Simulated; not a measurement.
# Interface layers in HfN/SiC/NbN, part 2 of 8

The clean HfN/SiC/NbN junction against two with a changed interface. The lower electrode is HfN rock salt(111), the upper one NbN rock salt(111); the barrier is SiC wurtzite(0001) (whole bilayers). In the first transport cell, after relaxation, the nearest pair of electrode and barrier is N–C at 3.60 Å, at a slant, too long for a bond, at the lower face and Nb–C at 2.54 Å, along the normal, at the upper one. A gap without bonds adds to the barrier. Added layers are forced onto the same net, whatever their own spacing. All share a net of side 3.203 Å, which strains the lower electrode by +0.0 %, the upper one by +2.5 % and the barrier by +3.7 %, against typed lattice constants near PBE's. The first steps treat the bulk electrodes alone.

PBE DFT, plane waves, PAW files (the session's first sound run).

So far: The starting structure; Layer spacing of the electrode, electrode HfN rock salt(111).

**3. The strained electrode, electrode NbN rock salt(111)**

System of this step: NbN. It takes space group R-3m (No. 166, trigonal). Conventional cell: a = 3.203 Å, b = 3.203 Å, c = 7.523 Å, α = 90.00°, β = 90.00°, γ = 120.00°. Nearest to Nb lie 6 N at 2.23 Å. Nearest to N lie 6 Nb at 2.23 Å. Farther neighbours and most contacts between anions are not listed.

The electrode is held to the junction's net and relaxed along the normal; its spacing is used for the ideal lead layers.

input.yaml

```yaml
crystal:
  lattice:
    - [3.203, 0.0, 0.0]
    - [-1.6015, 2.7738793683, 0.0]
    - [0.0, 0.0, 7.5226288158]
  atoms:
    - { symbol: Nb, position: [0.0, 0.0, 0.0] }
    - { symbol: "N", position: [0.3333333333, 0.6666666667, 0.1666666667] }
    - { symbol: Nb, position: [0.6666666667, 0.3333333333, 0.3333333333] }
    - { symbol: "N", position: [0.0, 0.0, 0.5] }
    - { symbol: Nb, position: [0.3333333333, 0.6666666667, 0.6666666667] }
    - { symbol: "N", position: [0.6666666667, 0.3333333333, 0.8333333333] }
kpoints:
  mp_grid: { grid: [12, 12, 4] }
scf:
  occupations: { method: fermi_dirac, width: 0.1 }
  max_iter: 150
hamiltonian:
  xc: pbe
relax:
  f_tol: 0.01
  max_steps: 40
  cell: { fix: [a, b, angles] }
```

Run with:

```console
$ dft run input.yaml --threads 8 --pin off --max-ram 24576MiB --backend cpu --events-out ev --progress --plain --runs-dir out
```

Numbers of over 12 decimals in the logs are rounded to 6 here.

The program printed:

```text
[...]
Crystal: 6 atoms, lattice volume = 66.837 Å³
Basis set: ecut = 420 eV, 1321 PW (Γ), exchange–correlation on 48×48×108 points (8 copies of the dense FFT grid, shifted against one another)
Bands: 33, of which v1, the nominal top of the filled ones, is band 27 counted from 1 (26 counted from 0)
Symmetry: 36 space group operations
[...]
k-points: 69 of 576
[...]
SCF iter   1: F=—  HF=-14814.586736 eV  |F-HF|=—  |Δ(HF+E_count)|=         —  Δρ=2.20e-3  dr2=1.31e-3  ethr=1.77e-3  ⟨swp⟩=5.3  Hψ=20013  notcnv=0  defer=7
automatic band count: the SCF goes on with 39 bands, as 33 were too few: the levels above may hold too much charge
[...]
SCF iter   2: F=—  HF=-14814.586232 eV  |F-HF|=—  |Δ(HF+E_count)|=   5.04e-4  Δρ=1.37e-3  dr2=6.40e-4  ethr=2.42e-6  ⟨swp⟩=2.0  Hψ=4587  notcnv=0  defer=6
[...]
SCF iter   6: F=-14814.586491 eV  HF=-14814.586491 eV  |F-HF|=1.16e-9  |Δ(HF+E_count)|=   3.74e-8  Δρ=2.22e-6  dr2=1.47e-9  ethr=1.75e-10  ⟨swp⟩=2.0  Hψ=8912  notcnv=0
SCF 1 converged in 6 iterations: F = -14814.586491 eV  dr2 = 1.47e-9
[...]
relax step   1: F+E_penalty+E_count = -14814.58649059 eV  Δ(F+E_penalty+E_count) = +0.000e0 eV  max|allowed force component| = 6.422e-27 eV/Å  Δτ_max = 0.0000 Å  P = -8.605 GPa  Ω = 66.837 Å³  fix = [a, b, alpha, beta, gamma]  reactions: a -10.993, b -10.993 GPa  (6 SCF iters, dr2 threshold 1.00e-7 eV, accepted)
Crystal: 6 atoms, lattice volume = 65.840 Å³
Bands: 39, of which v1, the nominal top of the filled ones, is band 27 counted from 1 (26 counted from 0)
[...]
SCF iter   6: F=-14814.593788 eV  HF=-14814.593788 eV  |F-HF|=2.58e-10  |Δ(HF+E_count)|=  8.51e-10  Δρ=1.28e-6  dr2=1.04e-9  ethr=4.55e-11  ⟨swp⟩=1.5  Hψ=7369  notcnv=0
SCF 2 converged in 6 iterations: F = -14814.593788 eV  dr2 = 1.04e-9
relax step   2: F+E_penalty+E_count = -14814.59378757 eV  Δ(F+E_penalty+E_count) = -7.297e-3 eV  max|allowed force component| = 5.648e-27 eV/Å  Δτ_max = 0.0000 Å  P = -4.359 GPa  Ω = 65.840 Å³  energy of the carried Pulay correction = +2.561e-3 eV  fix = [a, b, alpha, beta, gamma]  reactions: a -7.715, b -7.715 GPa  (6 SCF iters, dr2 threshold 6.00e-7 eV, accepted)
Crystal: 6 atoms, lattice volume = 66.220 Å³
[...]
SCF iter   6: F=-14814.595548 eV  HF=-14814.595548 eV  |F-HF|=9.46e-11  |Δ(HF+E_count)|=  1.53e-10  Δρ=6.97e-7  dr2=2.67e-10  ethr=8.84e-12  ⟨swp⟩=1.0  Hψ=7243  notcnv=0
SCF 3 converged in 6 iterations: F = -14814.595548 eV  dr2 = 2.67e-10
relax step   3: F+E_penalty+E_count = -14814.59554829 eV  Δ(F+E_penalty+E_count) = -1.761e-3 eV  max|allowed force component| = 9.333e-27 eV/Å  Δτ_max = 0.0000 Å  P = -6.017 GPa  Ω = 66.220 Å³  energy of the carried Pulay correction = +1.581e-3 eV  fix = [a, b, alpha, beta, gamma]  reactions: a -9.008, b -9.008 GPa  (6 SCF iters, dr2 threshold 6.00e-7 eV, accepted)
[...]
relax step   4: F+E_penalty+E_count = -14814.59408374 eV  Δ(F+E_penalty+E_count) = +1.465e-3 eV  max|allowed force component| = 6.233e-27 eV/Å  Δτ_max = 0.0000 Å  P = -6.051 GPa  Ω = 66.220 Å³  fix = [a, b, alpha, beta, gamma]  reactions: a -9.027, b -9.027 GPa  stress off target by 9.76e-2 GPa on what of the cell is left free  SCF on the basis re-selected at this cell (its energy is not comparable with the rows above)  (8 SCF iters)
[...]
relax step   5: F+E_penalty+E_count = -14814.59412842 eV  Δ(F+E_penalty+E_count) = -4.468e-5 eV  max|allowed force component| = 6.782e-27 eV/Å  Δτ_max = 0.0000 Å  P = -5.984 GPa  Ω = 66.204 Å³  energy of the carried Pulay correction = +3.991e-5 eV  fix = [a, b, alpha, beta, gamma]  reactions: a -8.976, b -8.976 GPa  (6 SCF iters, dr2 threshold 2.38e-8 eV, accepted)
[...]
SCF iter   1: F=—  HF=-14814.594077 eV  |F-HF|=—  |Δ(HF+E_count)|=         —  Δρ=2.23e-6  dr2=7.85e-10  ethr=1.05e-7  ⟨swp⟩=2.7  Hψ=16391  notcnv=0
eigensolver tolerance schedule: the retry pair's looser diagonalisation over-reported the residual by 72356.52 of it (diagonalisation noise at an unbounded share of the residual, at the tolerance the schedule requests for it); recorded, not acted on — ethr = c·dr2/N_el stays at c = 1.0e-1
SCF iter   2: F=—  HF=-14814.594074 eV  |F-HF|=—  |Δ(HF+E_count)|=   3.04e-6  Δρ=9.65e-7  dr2=7.02e-11  ethr=1.45e-12  ⟨swp⟩=3.3  Hψ=6343  notcnv=0
[...]
SCF iter   7: F=-14814.594074 eV  HF=-14814.594074 eV  |F-HF|=7.28e-12  |Δ(HF+E_count)|=  7.28e-12  Δρ=1.58e-10  dr2=1.62e-17  ethr=1.00e-12  ⟨swp⟩=1.2  Hψ=5679  notcnv=0
SCF 6 converged in 7 iterations: F = -14814.594074 eV  dr2 = 1.62e-17
relax step   6: F+E_penalty+E_count = -14814.59407367 eV  Δ(F+E_penalty+E_count) = +5.475e-5 eV  max|allowed force component| = 7.007e-26 eV/Å  Δτ_max = 0.0000 Å  P = -5.985 GPa  Ω = 66.204 Å³  fix = [a, b, alpha, beta, gamma]  reactions: a -8.976, b -8.976 GPa  stress off target by 2.14e-3 GPa on what of the cell is left free  SCF on the basis re-selected at this cell (its energy is not comparable with the rows above)  (7 SCF iters)
[...]
SCF converged after 7 iterations
Free energy (F): -14814.594074 eV
[...]
Internal energy: -14814.489831 eV  (E = F + TS)
E sigma→0 (E₀):  -14814.541953 eV
Entropy (-TS):   -0.104242 eV (-17.374 meV/atom)
Fermi energy:    19.677072 eV
[...]
--- Stress (GPa, compression-positive) ---
       -8.975905       0.000000       0.000000
        0.000000      -8.975905       0.000000
        0.000000       0.000000      -0.002144
  P = ⅓ Tr σ = -5.9847 GPa (-59.847 kbar)
--- Relaxed structure (4 steps of the walk, 4 accepted, 2 SCFs on fresh bases) ---
[...]
cell:  # Å, volume = 66.2041 Å³
    - [3.203000, 0, 0]
    - [-1.601500, 2.773879, 0]
    - [0, 0, 7.451441]
  atoms:
    - { symbol: Nb, position: [0, 0, 0] }
    - { symbol: N, position: [0.333333, 0.666667, 0.166667] }
    - { symbol: Nb, position: [0.666667, 0.333333, 0.333333] }
    - { symbol: N, position: [0, 0, 0.500000] }
    - { symbol: Nb, position: [0.333333, 0.666667, 0.666667] }
    - { symbol: N, position: [0.666667, 0.333333, 0.833333] }
```

Wall time 5.2 s (8 threads of Arm Neoverse V2, shared host); peak memory 0.53 GiB.

Step by step:

```csv
step,energy less that of the first step (eV),largest force component (eV/Å),pressure (GPa),volume (Å³)
1,0.0000,0.0000,-8.60,66.84
2,-0.0073,0.0000,-4.36,65.84
3,-0.0091,0.0000,-6.02,66.22
4*,-0.0076,0.0000,-6.05,66.22
5,-0.0076,0.0000,-5.98,66.20
6*,-0.0076,0.0000,-5.98,66.20
```

Relaxation steps marked * repeat the geometry before them on a plane-wave basis chosen anew for their cell, so energy and pressure can jump there.

Forces are held to the 36 operations that the run works with; a distortion that breaks them can't arise in this run.

```csv
"conventional cell, symmetrised",before,after,change
a (Å),3.203,3.203,-0.0 %
b (Å),3.203,3.203,-0.0 %
c (Å),7.523,7.451,-0.9 %
volume (Å³/atom),11.14,11.03,-0.9 %
```

The relaxed structure:

```cif
data_structure
_symmetry_space_group_name_H-M 'P 1'
_symmetry_Int_Tables_number 1
_cell_length_a 3.2030
_cell_length_b 3.2030
_cell_length_c 7.4514
_cell_angle_alpha 90.000
_cell_angle_beta 90.000
_cell_angle_gamma 120.000
_cell_volume 66.20
loop_
_atom_site_label
_atom_site_type_symbol
_atom_site_fract_x
_atom_site_fract_y
_atom_site_fract_z
_atom_site_occupancy
Nb1 Nb 0.00000 0.00000 0.00000 1
N2 N 0.33333 0.66667 0.16667 1
Nb3 Nb 0.66667 0.33333 0.33333 1
N4 N 0.00000 0.00000 0.50000 1
Nb5 Nb 0.33333 0.66667 0.66667 1
N6 N 0.66667 0.33333 0.83333 1
```

Numbers from this step:

```yaml
free_energy: -14814.5941 eV
fermi_energy: 19.68 eV
pressure: -5.985 GPa
```

(Continued in part 3 of 8.)

[Logs are printed without paths, hosts, clocks, repeated set-up lines and the standing remarks that a program may print on its own settings, such as how far it seeks lower states.]

[Hosts, paths, dates, database ids (printed as entryN), source tags and the programs' standing remarks are cut or masked in the printed files.]
